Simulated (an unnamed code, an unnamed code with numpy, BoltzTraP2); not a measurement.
# TlCuI2 (invented, alpha-NaFeO2 type): band edges, effective masses and transport, part 4 of 4

Aim: where do the bands of TlCuI2 (invented, alpha-NaFeO2 type) have their extrema, how heavy are electrons and holes, and what Seebeck coefficient follows?

unnamed code; DFT PBEsol, scalar-relativistic, plane waves, PAW.

So far, electron density-of-states mass at 300 K (m_e): step 10 (transport from the interpolated bands) 0.595.

### 11. The same bands in BoltzTraP2

BoltzTraP2 reads the same dense bands, as an independent check.

This step: DFT PBEsol, scalar-relativistic, plane waves, PAW; rigid bands, constant relaxation time (BoltzTraP2 26.3.1).

Started as:

```console
$ btp2 -vv -n 2 interpolate -m 5 -e -0.1 -E 0.1 boltztrap.boltztrap
$ btp2 -vv -n 2 integrate interpolation.bt2 300:801:250
```

Numbers of over 12 decimals in the logs are rounded to 6 here.

The log of the run:

```text
[... loader messages cut ...]
INFO    │ successfully loaded a VASP calculation
INFO    │ Fermi energy: 0.332802
INFO    │ Number of independent second-order linear response tensors: 2
INFO    │ Nvalence (before BANDANA) = 66.0
INFO    │ BANDANA output
INFO    │ 25 0.191974 0.264455 True
INFO    │ 26 0.206727 0.264473 True
INFO    │ 27 0.217724 0.268572 True
INFO    │ 28 0.264027 0.273892 True
INFO    │ 29 0.266259 0.275354 True
INFO    │ 30 0.269574 0.308883 True
INFO    │ 31 0.286507 0.317465 True
INFO    │ 32 0.290726 0.319668 True
INFO    │ 33 0.345932 0.438644 True
INFO    │ 34 0.380300 0.467334 True
INFO    │ 35 0.414278 0.504657 True
INFO    │ Nvalence (after BANDANA chops off low and high lying bands) = 16.0
INFO    │ there are 580 irreducible k points in the input
INFO    │ 2900 irreducible k points have been requested
INFO    │ 12 unique rotations
INFO    │ 34800 total k points in the sphere
INFO    │ 3051 irreducible k points have been generated
INFO    │ the interpolation took 0.916 s
INFO    │ about to save the results to <dir>
INFO    │ saving the results took 0.19 s
INFO    │ successfully loaded a BT2 calculation
INFO    │ Fermi energy: 0.332802
INFO    │ sucessfully loaded interpolation.bt2
INFO    │ rebuilding the bands took 1.48 s
INFO    │ computing the DOS took 1.06 s
INFO    │ smoothing the DOS took 0.000746 s
INFO    │ Temperatures: [300. 550. 800.]
INFO    │ Fermi level from DFT: 0.332802
INFO    │ Refined Fermi level: 0.332953
INFO    │ Intrinsic chemical potential for each T: [0.33295252 0.33295252 0.33295252]
INFO    │ Chemical potentials: [0.21520012 0.21567492 0.21614973 0.21662454 0.21709935 0.21757416
INFO    │  ...
INFO    │ computing the FD moments took 0.16 s
INFO    │ trace output file: interpolation.trace
INFO    │ conductivity/seebeck output file: interpolation.condtens
INFO    │ Hall coefficient output file: interpolation.halltens
INFO    │ JSON output file: interpolation.btj
```

The job ended after 7.5 s (2 threads of Intel Xeon 6975P-C (Granite Rapids), shared host; peak memory 1.4 GiB).

Resolved: 1.6 or more steps of the interpolation mesh to the thermal or Fermi wavevector, and some 400 points in the thermal shell; interpolated between the rows of .condtens and .halltens to the stated doping; y agrees with x. Transport, by row:

| T (K) | doping (cm^-3, + holes) | mu - E_VBM (eV) | S x (uV/K) | S z (uV/K) | sigma/tau x (1/(Ω m s)) | sigma/tau z (1/(Ω m s)) | kappa_e/tau x (W/(m K s)) | kappa_e/tau z (W/(m K s)) | R_H xyz, B along z (cm³/C) | resolved by the mesh |
| --- | --- | --- | --- | --- | --- | --- | --- | --- | --- | --- |
| 300 | -1.00e21 | 1.133 | -35.4 | -32.2 | 4.75e19 | 1.06e20 | 3.64e14 | 8.14e14 | -0.00517 | yes |
| 300 | -3.00e20 | 0.9391 | -46.4 | -44 | 1.81e19 | 4.40e19 | 1.27e14 | 3.06e14 | -0.0195 | yes |
| 300 | -1.00e20 | 0.8278 | -87.1 | -87.5 | 6.93e18 | 1.69e19 | 4.54e13 | 1.11e14 | -0.0614 | no |
| 300 | -3.00e19 | 0.7571 | -155.9 | -156.6 | 2.22e18 | 5.43e18 | 1.36e13 | 3.27e13 | -0.21 | no |
| 300 | -1.00e19 | 0.7158 | -235.6 | -239.1 | 7.73e17 | 1.86e18 | 4.49e12 | 1.06e13 | -0.625 | no |
| 300 | -1.00e18 | 0.6501 | -426.2 | -430.9 | 7.97e16 | 1.90e17 | 4.44e11 | 1.05e12 | -6.17 | no |
| 300 | 1.00e18 | 0.1396 | 704.6 | 668.8 | 2.86e16 | 4.83e16 | 1.74e11 | 2.60e11 | 5.04 | yes |
| 300 | 1.00e19 | 0.0797 | 506.8 | 471.2 | 2.86e17 | 4.81e17 | 1.74e12 | 2.59e12 | 0.505 | yes |
| 300 | 3.00e19 | 0.0507 | 413.5 | 378.1 | 8.57e17 | 1.43e18 | 5.20e12 | 7.74e12 | 0.169 | yes |
| 300 | 1.00e20 | 0.0173 | 314.2 | 279.8 | 2.84e18 | 4.60e18 | 1.70e13 | 2.52e13 | 0.051 | yes |
| 300 | 3.00e20 | -0.0167 | 229.1 | 198 | 8.39e18 | 1.27e19 | 4.88e13 | 7.11e13 | 0.0173 | yes |
| 300 | 1.00e21 | -0.0633 | 144.2 | 122.5 | 2.65e19 | 3.50e19 | 1.50e14 | 2.06e14 | 0.00526 | yes |
| 550 | -1.00e21 | 1.115 | -66.3 | -59.4 | 4.66e19 | 1.04e20 | 6.68e14 | 1.45e15 | -0.00518 | yes |
| 550 | -3.00e20 | 0.9271 | -86.6 | -82.4 | 1.75e19 | 4.21e19 | 2.24e14 | 5.18e14 | -0.0195 | yes |
| 550 | -1.00e20 | 0.8094 | -144.3 | -142.9 | 6.58e18 | 1.60e19 | 7.48e13 | 1.77e14 | -0.061 | yes |
| 550 | -3.00e19 | 0.7235 | -230 | -229.7 | 2.08e18 | 5.07e18 | 2.23e13 | 5.28e13 | -0.207 | yes |
| 550 | -1.00e19 | 0.6625 | -318.3 | -318.7 | 7.09e17 | 1.72e18 | 7.44e12 | 1.75e13 | -0.622 | yes |
| 550 | -1.00e18 | 0.5495 | -509 | -511.6 | 7.23e16 | 1.75e17 | 1.02e12 | 2.12e12 | -6.15 | yes |
| 550 | 1.00e18 | 0.3114 | 755.2 | 708.8 | 2.55e16 | 3.53e16 | 9.95e11 | 2.12e12 | 4.47 | yes |
| 550 | 1.00e19 | 0.2024 | 590.8 | 568.5 | 2.48e17 | 3.39e17 | 2.17e12 | 3.16e12 | 0.503 | yes |
| 550 | 3.00e19 | 0.15 | 496.7 | 474.9 | 7.43e17 | 1.01e18 | 6.28e12 | 8.96e12 | 0.168 | yes |
| 550 | 1.00e20 | 0.0917 | 393.9 | 372.7 | 2.47e18 | 3.33e18 | 2.08e13 | 2.94e13 | 0.0503 | yes |
| 550 | 3.00e20 | 0.0364 | 301.4 | 282.1 | 7.31e18 | 9.68e18 | 6.14e13 | 8.63e13 | 0.0167 | yes |
| 550 | 1.00e21 | -0.0316 | 203.6 | 189.7 | 2.34e19 | 2.94e19 | 1.98e14 | 2.70e14 | 0.00492 | yes |
| 800 | -1.00e21 | 1.093 | -93.8 | -81.9 | 4.52e19 | 9.96e19 | 9.00e14 | 1.82e15 | -0.0052 | yes |
| 800 | -3.00e20 | 0.9048 | -128.8 | -121.2 | 1.67e19 | 3.94e19 | 3.18e14 | 6.93e14 | -0.0195 | yes |
| 800 | -1.00e20 | 0.7784 | -193.8 | -189.2 | 6.15e18 | 1.48e19 | 1.07e14 | 2.37e14 | -0.0607 | yes |
| 800 | -3.00e19 | 0.6739 | -283.8 | -280.9 | 1.94e18 | 4.67e18 | 3.43e13 | 7.44e13 | -0.204 | yes |
| 800 | -1.00e19 | 0.5931 | -362.6 | -365 | 6.75e17 | 1.62e18 | 1.87e13 | 3.42e13 | -0.59 | yes |
| 800 | -1.00e18 | 0.4862 | -300.1 | -385.9 | 1.76e17 | 3.93e17 | 3.40e13 | 4.78e13 | -1.86 | no |
| 800 | 1.00e18 | 0.4435 | -51.4 | -230.9 | 1.31e17 | 2.58e17 | 4.40e13 | 6.79e13 | -1.6 | yes |
| 800 | 1.00e19 | 0.3393 | 530.2 | 444.7 | 2.43e17 | 3.30e17 | 2.54e13 | 5.43e13 | 0.271 | yes |
| 800 | 3.00e19 | 0.265 | 523.2 | 501.4 | 6.65e17 | 8.51e17 | 1.51e13 | 2.91e13 | 0.149 | yes |
| 800 | 1.00e20 | 0.1812 | 431 | 419.2 | 2.19e18 | 2.77e18 | 2.47e13 | 3.70e13 | 0.0471 | yes |
| 800 | 3.00e20 | 0.1029 | 338.1 | 328 | 6.49e18 | 8.15e18 | 6.70e13 | 9.40e13 | 0.0157 | yes |
| 800 | 1.00e21 | 0.0107 | 236.6 | 229.5 | 2.10e19 | 2.58e19 | 2.17e14 | 2.97e14 | 0.00458 | yes |

Where its mesh resolves the carriers it lies within 2 µV/K of the own sums, in the mean over directions.

### 12. Transport again, with the gap or the interpolation changed

Another number of star functions tests whether the interpolation has settled.

This step: DFT PBEsol, scalar-relativistic, plane waves, PAW (unnamed code with numpy post-processing).

This step gave:

* electron density-of-states mass at 300 K: 0.594 m_e, all valleys; rough where light

Mean of the diagonal. Table of Seebeck coefficient by n-type doping:

| n-type doping (cm^-3) | 300 K (μV/K) | 600 K (μV/K) | 900 K (μV/K) |
| --- | --- | --- | --- |
| 1.0e17 | -628 | -421 | -226 |
| 1.0e18 | -430 | -511 | -261 |
| 3.0e18 | -337 | -431 | -314 |
| 1.0e19 | -239 | -331 | -352 |
| 3.0e19 | -157 | -242 | -298 |
| 1.0e20 | -86.1 | -154 | -210 |
| 3.0e20 | -46 | -93.8 | -142 |
| 1.0e21 | -34.4 | -69.2 | -99 |

Mean of the diagonal. Seebeck coefficient against p-type doping:

| p-type doping (cm^-3) | 300 K (μV/K) | 600 K (μV/K) | 900 K (μV/K) |
| --- | --- | --- | --- |
| 1.0e17 | 892 | -163 | -217 |
| 1.0e18 | 693 | 630 | -174 |
| 3.0e18 | 599 | 677 | -61.2 |
| 1.0e19 | 495 | 593 | 281 |
| 3.0e19 | 402 | 500 | 478 |
| 1.0e20 | 303 | 397 | 434 |
| 3.0e20 | 219 | 305 | 345 |
| 1.0e21 | 137 | 208 | 244 |

The hot, lightly doped rows show conduction by both carriers. Its onset is set by the gap, which a semilocal level does not get right.

Settings: bands on 18×18×18 points, 7661 star functions (12 a point), sums on 120×120×120; no shift of the gap.

For p-type 1e18 cm⁻³ at 900 K the Seebeck coefficient goes from -174 to -174 µV/K.

### 13. A request that does not fit

In this try the input is made faulty on purpose, to show what that does.

An input tried on the way.

This step: DFT PBEsol, scalar-relativistic, plane waves, PAW (unnamed code).

File input.yaml:

```yaml
crystal:
  lattice:
    - [2.069116213, 1.1946048025, 7.8945038788]
    - [-2.069116213, 1.1946048025, 7.8945038788]
    - [0.0, -2.3892096051, 7.8945038788]
  atoms:
    - { symbol: Cu, position: [1.0, 0.0, 0.0] }
    - { symbol: Tl, position: [0.5, 0.5, 0.5] }
    - { symbol: I, position: [0.2699624225, 0.2699624225, 0.2699624225] }
    - { symbol: I, position: [0.7300375775, 0.7300375775, 0.7300375775] }
kpoints:
  mp_grid: { grid: [10, 10, 10] }
hamiltonian:
  xc: pbesol
scf:
  occupations: { method: fixed }
output:
  forces: true
  stress: true
  eigenvalues: true
phonons:
  method: dfpt
  qmesh: [2, 2, 2]
  carrier_mobility: {}
```

Started as:

```console
$ dft run input.yaml --threads 2 --pin off --max-ram 5120MiB --backend cpu --events-out ev --progress --plain --runs-dir out
```

The log of the run:

```text
Error: invalid value for `phonons.carrier_mobility`: set with method: dfpt — the carriers' mobility is built on the displaced supercells of the finite-displacement method alone, not yet on the responses; remove carrier_mobility or use method: fd, without the keys that are dfpt's alone (method's entry in the input reference names them)
```

Elapsed: 0.02 s, on 2 threads; peak memory 0.037 GiB.

The input was rejected at the start.

The program's message: “Error: invalid value for `phonons.carrier_mobility`: set with method: dfpt — the carriers' mobility is built on the displaced supercells of the finite-displacement method alone, not yet on the respons …”

The fault put into the input: carrier mobility asked with linear response; it is built on displaced supercells, so the method must be fd.

### 14. Another input tried

In this try the input is made faulty on purpose, to show what that does.

Edit input.yaml of step 13 so:

```diff
@@ -21,4 +21,3 @@
 phonons:
-  method: dfpt
-  qmesh: [2, 2, 2]
-  carrier_mobility: {}
+  supercell: [2, 2, 2]
+  carrier_mobility: { mesh: [33, 33, 33] }
```

The log of the run:

```text
Error: invalid value for `phonons.carrier_mobility.mesh`: [33, 33, 33] has a division that is odd or under 6; the run checks its convergence on every second point of the mesh, which must leave 3 or more along each axis but a sheet's normal: use [34, 34, 34]
```

Wall time 0.14 s (2 threads); peak memory 0.11 GiB.

The program refused the input before any cycle.

The program's message: “Error: invalid value for `phonons.carrier_mobility.mesh`: [33, 33, 33] has a division that is odd or under 6; the run checks its convergence on every second point of the mesh, which must leave 3 or mo …”

The fault put into the input: an odd carrier mesh; the run halves it to check convergence, so it must be even.

### 15. What came out

| Item | Value |
| --- | --- |
| gap | 0.713 eV, indirect |
| valence-band maximum | k = (0.4, 0.4, 0.52) |
| conduction-band minimum | F |
| electron masses (mₑ) | 0.106, 0.31, 0.65 |
| electron valleys | 3 |
| hole masses (mₑ) | 0.26, 1.31, 2.72 |
| hole valleys | 6 |
| Seebeck coefficient at 300 K, n-type 1e19 cm⁻³ (x, y, z) | -238, -238, -240 µV/K |
| Seebeck coefficient at 300 K, p-type 1e19 cm⁻³ (x, y, z) | 508, 508, 473 µV/K |

**Reading.** TlCuI2 (invented, alpha-NaFeO2 type) has an indirect gap of 0.71 eV at this level, from k = (0.4, 0.4, 0.52) to F, with conductivity masses of 0.21 mₑ (from the curvature) for electrons and 0.60 mₑ for holes. The conduction valley is strongly anisotropic: its heaviest mass is 6.1 times its lightest. At 1e20 cm⁻³ and 300 K the power factor over τ is larger for holes, by a factor of 4.0; equal relaxation times are assumed, which favours heavy bands. At low doping and high temperature, carriers excited across this gap cut the Seebeck coefficient and raise the Lorenz number. BoltzTraP2 and the finer own interpolation differ by 0 µV/K in the median over 8 shared points, 1 at most. Between 1e17 and 1e18 cm⁻³ the Seebeck coefficient of holes falls by 198 µV/K, the (k/e) ln 10 = 198 µV/K a decade of a non-degenerate gas. Semilocal functionals usually give gaps that are too small, and light masses that are too light along with them. Spin–orbit coupling is left out, which can shift and split bands of the heavier elements. The structure was built on a prototype and is not known to exist; its stability against other structures was not tested. A zone-centre mode is imaginary: this structure is unstable and would distort.

[Launcher and loader lines and one remark on files are left out of these logs.]

[Logs are printed without paths, hosts, clocks, repeated set-up lines and the standing remarks that a program may print on its own settings, such as how far it seeks lower states.]

[Hosts, paths, dates, database ids (printed as entryN), source tags and the programs' standing remarks are cut or masked in the printed files.]
